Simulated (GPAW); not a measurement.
# Calculated records

```
! title: A W chain with one atom pushed aside at constant bond length: a series of junctions
! method: GPAW LCAO, PAW setups; Landauer transmission from Green's functions with principal layers (ASE), zero bias
! program: GPAW 26.7.0
! settings of one run: offset 0.3 Å, DZP basis, RPBE, grid spacing 0.2 Å, smearing width 0.1 eV, energies (-2, 2, 0.05) eV, broadening 0.0001 eV, 10 k-points along the leads, period 11.25 Å, temperature 300 K, bias (0.1, 0.2, 0.5, 1, 1.5, 2) V
! cost: 5 runs, 22 min in all on 1 thread of Arm Neoverse N1, shared host (the runs of this entry)
! notes: The geometry was built from estimated bond lengths and not relaxed, so the numbers describe this model structure. The run had no spin polarisation, so a magnetic state, which chains and small molecules with open shells often have, wasn’t tested. Spin-orbit coupling is left out, which matters for the heavy atoms here. The currents use the zero-bias T(E) throughout, which holds only while the bias is small against the distance to the nearest feature.
! conductance, first and last member: 5.99 and 4.54 G₀
! largest and smallest: 5.99 and 4.54 G₀
CELL_PARAMETERS angstrom
9.00000 0.00000 0.00000
0.00000 9.00000 0.00000
0.00000 0.00000 33.70982
ATOMIC_POSITIONS crystal
W 0.50000 0.50000 0.03337
W 0.50000 0.50000 0.10012
W 0.50000 0.50000 0.16687
W 0.50000 0.50000 0.23361
W 0.50000 0.50000 0.30036
W 0.50000 0.50000 0.36710
W 0.50000 0.50000 0.43385
W 0.53333 0.50000 0.50000
W 0.50000 0.50000 0.56615
W 0.50000 0.50000 0.63290
W 0.50000 0.50000 0.69964
W 0.50000 0.50000 0.76639
W 0.50000 0.50000 0.83313
W 0.50000 0.50000 0.89988
W 0.50000 0.50000 0.96663
```

[Logs are printed without paths, hosts, clocks, repeated set-up lines and the standing remarks that a program may print on its own settings, such as how far it seeks lower states.]

[Hosts, paths, dates, database ids (printed as entryN), source tags and the programs' standing remarks are cut or masked in the printed files.]
